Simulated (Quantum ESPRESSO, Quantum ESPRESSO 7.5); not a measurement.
# 2H-WS2 on 2H-MoS2, AA' stacking, stepped through the field along the normal

Wanted: a table for 2H-WS2 on 2H-MoS2, AA' stacking against the field along the normal, and what can be fitted to it.

Program: Quantum ESPRESSO 7.5. Level of theory: plane-wave DFT, PBE, GBRV ultrasoft pseudopotentials (geometry by pw.x at PBE-D3(BJ), GBRV ultrasoft). Results are calculated unless marked as measured.

## (1) Set-up

The cell holds 6 atoms: 4 S, 1 Mo and 1 W. Its edges and angles: a = 3.180 Å, b = 3.180 Å, c = 26.938 Å, α = 90.0°, β = 90.0°, γ = 120.0°. Vacuum lies along c.

Set-up: Cell and atoms are relaxed without a field with a D3(BJ) correction and then held. Sawtooth field with dipole correction, 17 Å of vacuum in the starting cell, Fermi-Dirac smearing of 0.002 Ry; bands along a path at each field.

Members -0.05, 0.1, -0.1, 0.2, -0.2, 0.3 and -0.3 took the same steps and show in the table alone.

## (2) Variable-cell relaxation of the reference

What the set-up leaves free in this member is relaxed.

Contents of ref.relax.in:

```
&control
  prefix = 'ref.relax'
  outdir = './out'
  pseudo_dir = './pseudo'
  nstep = 80
  forc_conv_thr = 0.0004
  calculation = 'vc-relax'
  etot_conv_thr = 1e-06
/
&system
  ibrav = 0
  nat = 6
  ntyp = 3
  ecutwfc = 50
  ecutrho = 250
  vdw_corr = 'grimme-d3'
  dftd3_version = 4
  occupations = 'smearing'
  smearing = 'fd'
  degauss = 0.004
/
&electrons
  conv_thr = 1e-09
  mixing_beta = 0.4
  electron_maxstep = 120
  mixing_mode = 'plain'
/
&ions
/
&cell
  cell_dofree = '2Dxy'
  press_conv_thr = 0.3
/
ATOMIC_SPECIES
  S   32.0600  s_pbe_v1.4.uspp.F.UPF
  Mo  95.9500  mo_pbe_v1.uspp.F.UPF
  W   183.8400  w_pbe_v1.2.uspp.F.UPF
CELL_PARAMETERS angstrom
  3.18000000000000 0.00000000000000 0.00000000000000
  -1.59000000000000 2.75396078403451 0.00000000000000
  0.00000000000000 0.00000000000000 26.93821797041854
ATOMIC_POSITIONS crystal
  S   0.333333333300 0.666666666700 0.315536833555
  Mo  0.000000000000 0.000000000000 0.376093878226
  S   0.333333333300 0.666666666700 0.436650922898
  S   0.000000000000 0.000000000000 0.555441260236
  W   0.333333333300 0.666666666700 0.619952213340
  S   0.000000000000 0.000000000000 0.684463166445
K_POINTS automatic
  12 12 1 0 0 0
```

Run with:

```console
$ OMP_NUM_THREADS=1 mpirun -n 4 pw.x -nk 4 -in ref.relax.in > ref.relax.out
```

The log of the run:

```text
Program PWSCF v.7.5 starts
[citation notice left out]

     Parallel version (MPI & OpenMP), running on       4 processor cores
     Number of MPI processes:                 4
     Threads/MPI process:                     1

     MPI processes distributed on     1 nodes
[...]
Current dimensions of program PWSCF are:
     Max number of different atomic species (ntypx) = 10
     Max number of k-points (npk) =  40000
     Max angular momentum in pseudopotentials (lmaxx) =  4
     Message from routine setup:
     using ibrav=0 with symmetry is DISCOURAGED, use correct ibrav instead

     K-points division:     npool     =       4
     Subspace diagonalization in iterative solution of the eigenvalue problem:
     a serial algorithm will be used

     G-vector sticks info
     --------------------
     sticks:   dense  smooth     PW     G-vecs:    dense   smooth      PW
     Sum         625     499    151               106013    76255   12707

     Using Slab Decomposition

     bravais-lattice index     =            0
     lattice parameter (alat)  =       6.0093  a.u.
     unit-cell volume          =    1592.0267 (a.u.)^3
     number of atoms/cell      =            6
     number of atomic types    =            3
     number of electrons       =        52.00
     number of Kohn-Sham states=           31
     kinetic-energy cutoff     =      50.0000  Ry
     charge density cutoff     =     250.0000  Ry
     scf convergence threshold =      1.0E-09
     mixing beta               =       0.4000
     number of iterations used =            8  plain     mixing
     energy convergence thresh.=      1.0E-06
     force convergence thresh. =      4.0E-04
     press convergence thresh. =      3.0E-01
     Exchange-correlation= SLA  PW   PBE  PBE
                           (   1   4   3   4   0   0   0)
     nstep                     =           80

     celldm(1)=   6.009329  celldm(2)=   0.000000  celldm(3)=   0.000000
     celldm(4)=   0.000000  celldm(5)=   0.000000  celldm(6)=   0.000000

     crystal axes: (cart. coord. in units of alat)
               a(1) = (   1.000000   0.000000   0.000000 )
               a(2) = (  -0.500000   0.866025   0.000000 )
               a(3) = (   0.000000   0.000000   8.471138 )

     reciprocal axes: (cart. coord. in units 2 pi/alat)
               b(1) = (  1.000000  0.577350 -0.000000 )
               b(2) = (  0.000000  1.154701  0.000000 )
               b(3) = (  0.000000 -0.000000  0.118048 )

     PseudoPot. # 1 for S  read from file:
     ./pseudo/s_pbe_v1.4.uspp.F.UPF
     Pseudo is Ultrasoft + core correction, Zval =  6.0
     Generated by new atomic code, or converted to UPF format
     Using radial grid of  907 points,  6 beta functions with:
                l(1) =   0
                l(2) =   0
                l(3) =   1
                l(4) =   1
                l(5) =   2
                l(6) =   2
     Q(r) pseudized with  8 coefficients,  rinner =    1.300   1.300   1.300
                                                       1.300   1.300

     PseudoPot. # 2 for Mo read from file:
     ./pseudo/mo_pbe_v1.uspp.F.UPF
     Pseudo is Ultrasoft + core correction, Zval = 14.0
     Generated by new atomic code, or converted to UPF format
     Using radial grid of  889 points,  6 beta functions with:
                l(1) =   0
                l(2) =   0
                l(3) =   1
                l(4) =   1
                l(5) =   2
                l(6) =   2
     Q(r) pseudized with  6 coefficients,  rinner =    1.000   1.000   1.000
                                                       1.000   1.000

     PseudoPot. # 3 for W  read from file:
     ./pseudo/w_pbe_v1.2.uspp.F.UPF
     Pseudo is Ultrasoft + core correction, Zval = 14.0
     Generated by new atomic code, or converted to UPF format
     Using radial grid of  923 points,  8 beta functions with:
                l(1) =   0
                l(2) =   0
                l(3) =   0
                l(4) =   1
                l(5) =   1
                l(6) =   2
                l(7) =   2
                l(8) =   3
     Q(r) pseudized with  6 coefficients,  rinner =    1.350   1.350   1.350
                                                       1.350   1.350   1.350
                                                       1.350

     atomic species   valence    mass     pseudopotential
     S                 6.00    32.06000     S ( 1.00)
     Mo               14.00    95.95000     Mo( 1.00)
     W                14.00   183.84000     W ( 1.00)

      6 Sym. Ops. (no inversion) found

   Cartesian axes

     site n.     atom                  positions (alat units)
         1        S      tau(   1) = (  -0.0000000   0.5773503   2.6729560  )
         2        Mo     tau(   2) = (   0.0000000   0.0000000   3.1859430  )
         3        S      tau(   3) = (  -0.0000000   0.5773503   3.6989301  )
         4        S      tau(   4) = (   0.0000000   0.0000000   4.7052194  )
         5        W      tau(   5) = (  -0.0000000   0.5773503   5.2517006  )
         6        S      tau(   6) = (   0.0000000   0.0000000   5.7981818  )

     --------------------------------------------
     DFT-D3 Dispersion Correction (3-body terms):
     --------------------------------------------
       Reference C6 values for interpolation:

         atom   Coordination number   C6
         S          0.000           268.01
         S          0.995           261.99
         S          1.990           251.62
         Mo         0.000          1691.79
         Mo         1.942          1004.01
         Mo        11.056           674.22
         W          0.000          1628.72
         W          1.929          1086.81
         W         10.915           796.19

       Values used:

         atom   Coordination number  R0_AB[au]  C6      C8
         S          3.607            3.128    251.62  12327.25
         Mo         9.922            3.547    674.22  77634.20
         S          3.660            3.128    251.62  12327.25
         S          3.547            3.128    251.62  12327.25
         W          9.581            3.766    796.19 128250.55
         S          3.493            3.128    251.62  12327.25

         Molecular C6 ( Ry / a.u.^6 ) =     13819.70

     number of k points=    19  Fermi-Dirac smearing, width (Ry)=  0.0040
                       cart. coord. in units 2pi/alat
        k(    1) = (   0.0000000   0.0000000   0.0000000), wk =   0.0138889
        k(    2) = (   0.0000000   0.0962250   0.0000000), wk =   0.0833333
        k(    3) = (   0.0000000   0.1924501   0.0000000), wk =   0.0833333
[...]
0.00000000   0.00000000  -0.00042343            0.00        0.00      -62.29

     Energy error            =      2.6E-02 Ry
     Gradient error          =      7.2E-02 Ry/Bohr
     Cell gradient error     =      2.1E+01 kbar

     number of scf cycles    =   2
     number of bfgs steps    =   1

     enthalpy           old  =    -395.3594732324 Ry
     enthalpy           new  =    -395.3850921376 Ry

     CASE: enthalpy          _new < enthalpy          _old

     new trust radius        =       0.1139698948 bohr
     new conv_thr            =       0.0000000010 Ry

     new unit-cell volume =   1553.88971 a.u.^3 (   230.26270 Ang^3 )
     density =      2.94251 g/cm^3

CELL_PARAMETERS (angstrom)
   3.141680725  -0.000000000   0.000000000
  -1.570840363   2.720775319   0.000000000
   0.000000000   0.000000000  26.938217970

ATOMIC_POSITIONS (crystal)
S                0.3333333333        0.6666666667        0.3174132401
Mo              -0.0000000000       -0.0000000000        0.3761487165
S                0.3333333333        0.6666666667        0.4348824561
S                0.0000000000        0.0000000000        0.5596051772
W                0.3333333333        0.6666666667        0.6198996612
S               -0.0000000000       -0.0000000000        0.6801890237

[...]
NEW-OLD atomic charge density approx. for the potential
     New effective cutoffs (rho, wfc):  255.92   51.22

     Check: negative core charge=   -0.000001

     negative rho (up, down):  6.954E-02 0.000E+00

     total cpu time spent up to now is      174.6 secs

     per-process dynamical memory:   139.0 Mb

     Self-consistent Calculation

     iteration #  1     ecut=    50.00 Ry     beta= 0.40
     Davidson diagonalization with overlap
     c_bands:  1 eigenvalues not converged
     ethr =  1.00E-06,  avg # of iterations = 12.0

     negative rho (up, down):  6.957E-02 0.000E+00

     total cpu time spent up to now is      184.2 secs

     total energy              =    -395.39802812 Ry
     estimated scf accuracy    <       0.00372336 Ry

[...]
iteration # 14     ecut=    50.00 Ry     beta= 0.40
[...]
negative rho (up, down):  6.955E-02 0.000E+00

[...]
End of self-consistent calculation

[...]
the Fermi energy is     2.7579 ev

!    total energy              =    -395.39939717 Ry
     estimated scf accuracy    <          7.2E-10 Ry
     smearing contrib. (-TS)   =      -0.00000001 Ry
     internal energy E=F+TS    =    -395.39939716 Ry

     The total energy is F=E-TS. E is the sum of the following terms:
     one-electron contribution =   -3045.17888846 Ry
     hartree contribution      =    1527.77642582 Ry
     xc contribution           =     -94.47373557 Ry
     ewald contribution        =    1216.62844065 Ry
     DFT-D3 Dispersion         =      -0.15163960 Ry

     convergence has been achieved in  14 iterations

     negative rho (up, down):  6.955E-02 0.000E+00

     Forces acting on atoms (cartesian axes, Ry/au):

     atom    1 type  1   force =    -0.00000000   -0.00000000    0.00871282
     atom    2 type  2   force =     0.00000000    0.00000000    0.00119670
     atom    3 type  1   force =     0.00000000    0.00000000   -0.00622232
     atom    4 type  1   force =    -0.00000000   -0.00000000    0.02754218
     atom    5 type  3   force =     0.00000000    0.00000000   -0.00134411
     atom    6 type  1   force =     0.00000000    0.00000000   -0.02988527

     Total force =     0.042066     Total SCF correction =     0.000191

     Computing stress (Cartesian axis) and pressure

     negative rho (up, down):  6.955E-02 0.000E+00
          total   stress  (Ry/bohr**3)                   (kbar)     P=       -9.75
  -0.00001205   0.00000000   0.00000000           -1.77        0.00        0.00
  -0.00000000  -0.00001205   0.00000000           -0.00       -1.77        0.00
   0.00000000   0.00000000  -0.00017479            0.00        0.00      -25.71

     Energy error            =      1.4E-02 Ry
     Gradient error          =      3.0E-02 Ry/Bohr
     Cell gradient error     =      1.8E+00 kbar

     number of scf cycles    =   3
     number of bfgs steps    =   2

     enthalpy           old  =    -395.3850921376 Ry
     enthalpy           new  =    -395.3993971666 Ry

     CASE: enthalpy          _new < enthalpy          _old

     new trust radius        =       0.0710440139 bohr
     new conv_thr            =       0.0000000007 Ry

     new unit-cell volume =   1548.47487 a.u.^3 (   229.46030 Ang^3 )
     density =      2.95280 g/cm^3

CELL_PARAMETERS (angstrom)
   3.136202045  -0.000000000   0.000000000
  -1.568101022   2.716030642   0.000000000
   0.000000000   0.000000000  26.938217970

ATOMIC_POSITIONS (crystal)
S                0.3333333333        0.6666666667        0.3178798134
Mo               0.0000000000        0.0000000000        0.3761924251
S                0.3333333333        0.6666666667        0.4345059530
S               -0.0000000000       -0.0000000000        0.5609155782
W                0.3333333333        0.6666666667        0.6198510776
S                0.0000000000        0.0000000000        0.6787934275

[...]
NEW-OLD atomic charge density approx. for the potential
     New effective cutoffs (rho, wfc):  256.81   51.40

     Check: negative core charge=   -0.000001

     negative rho (up, down):  6.952E-02 0.000E+00

     total cpu time spent up to now is      239.4 secs

     per-process dynamical memory:   139.0 Mb

[...]
!    total energy              =    -395.40145133 Ry
[...]
Total force =     0.004500     Total SCF correction =     0.000066
[...]
number of bfgs steps    =   3
[...]
new trust radius        =       0.0103040234 bohr
[...]
!    total energy              =    -395.40165736 Ry
[...]
Total force =     0.003881     Total SCF correction =     0.000013
[...]
number of bfgs steps    =   4
[...]
new trust radius        =       0.0113344258 bohr
[...]
!    total energy              =    -395.40182654 Ry
[...]
Total force =     0.003709     Total SCF correction =     0.000017
[...]
number of bfgs steps    =   5
[...]
new trust radius        =       0.0170016387 bohr
[...]
!    total energy              =    -395.40315965 Ry
[...]
Total force =     0.021181     Total SCF correction =     0.000110
[...]
number of bfgs steps    =  16
[...]
new trust radius        =       0.1261489741 bohr
[...]
!    total energy              =    -395.40349345 Ry
[...]
Total force =     0.020167     Total SCF correction =     0.000080
[...]
number of bfgs steps    =  17
[...]
new trust radius        =       0.0209405040 bohr
[...]
Self-consistent Calculation

     iteration #  1     ecut=    50.00 Ry     beta= 0.40
     Davidson diagonalization with overlap
     ethr =  1.00E-06,  avg # of iterations =  6.0

     Threshold (ethr) on eigenvalues was too large:
     Diagonalizing with lowered threshold

     Davidson diagonalization with overlap
     ethr =  5.40E-08,  avg # of iterations =  4.2

     negative rho (up, down):  7.053E-02 0.000E+00

     total cpu time spent up to now is     1140.4 secs

     total energy              =    -395.40377288 Ry
     estimated scf accuracy    <       0.00004053 Ry

[...]
iteration #  5     ecut=    50.00 Ry     beta= 0.40
[...]
negative rho (up, down):  7.052E-02 0.000E+00

[...]
[key lines of the parts left out:]
total energy              =    -395.40378541 Ry
the Fermi energy is     2.7603 ev
convergence has been achieved in  13 iterations
```

Run time: 24 min. Hardware: 4 MPI ranks of Arm Neoverse V1, shared host; peak memory 1.3 GiB; 1.6 h of CPU time.

The steps of the relaxation (22 of 23):

```csv
step,energy less that of the first step (eV),largest force (eV/Å),volume (Å³)
1,0.0000,2.6639,235.91
2,-0.3486,1.8398,232.90
3,-0.5432,0.7684,230.26
4,-0.5711,0.0913,229.46
5,-0.5739,0.0739,230.06
6,-0.5762,0.0623,230.72
7,-0.5782,0.0766,231.72
8,-0.5788,0.0690,232.28
9,-0.5790,0.0495,232.49
10,-0.5794,0.0437,232.60
11,-0.5799,0.0689,232.70
13,-0.5817,0.1545,232.88
14,-0.5834,0.2091,232.97
15,-0.5860,0.2728,233.07
16,-0.5896,0.3434,233.18
17,-0.5944,0.3933,233.24
18,-0.5989,0.3595,233.11
19,-0.6029,0.2423,232.81
20,-0.6054,0.1246,232.56
21,-0.6063,0.0022,232.35
22,-0.6063,0.0003,232.37
23,-0.6051,0.0017,232.37
```

```csv
cell as run,before,after,change
a (Å),3.180,3.156,-0.8 %
b (Å),3.180,3.156,-0.8 %
```

The atoms that moved most (Å, along periodic axes as changes of fractional coordinates times the final cell, across vacuum about the mean position):

```csv
atom,dx,dy,dz,length
S6,0.000,0.000,-0.382,0.382
S1,0.000,0.000,0.289,0.289
W5,0.000,0.000,-0.223,0.223
Mo2,0.000,0.000,0.223,0.223
S3,0.000,0.000,0.156,0.156
S4,0.000,0.000,-0.062,0.062
```

Final coordinates:

```cif
data_structure
_symmetry_space_group_name_H-M 'P 1'
_symmetry_Int_Tables_number 1
_cell_length_a 3.1560
_cell_length_b 3.1560
_cell_length_c 26.9382
_cell_angle_alpha 90.000
_cell_angle_beta 90.000
_cell_angle_gamma 120.000
_cell_volume 232.37
loop_
_atom_site_label
_atom_site_type_symbol
_atom_site_fract_x
_atom_site_fract_y
_atom_site_fract_z
_atom_site_occupancy
S1 S 0.33333 0.66667 0.32626 1
Mo2 Mo 0.00000 0.00000 0.38437 1
S3 S 0.33333 0.66667 0.44244 1
S4 S 0.00000 0.00000 0.55312 1
W5 W 0.33333 0.66667 0.61167 1
S6 S 0.00000 0.00000 0.67027 1
```

 The last row is no step: it is a fresh SCF in the final cell with a new plane-wave basis, +1 meV from the row before.

This step gave:

```
free energy  : -5379.7448 eV
Fermi energy : 2.799 eV
```

(Part 1 of 4 ends here.)

[Logs are printed without paths, hosts, clocks, repeated set-up lines and the standing remarks that a program may print on its own settings, such as how far it seeks lower states.]

[Hosts, paths, dates, database ids (printed as entryN), source tags and the programs' standing remarks are cut or masked in the printed files.]

[Maps of the electrostatic potential energy from the unnamed code leave out the sawtooth potential of an applied field or a dipole correction, so their vacuum need not be flat; planar profiles and work functions include it.]
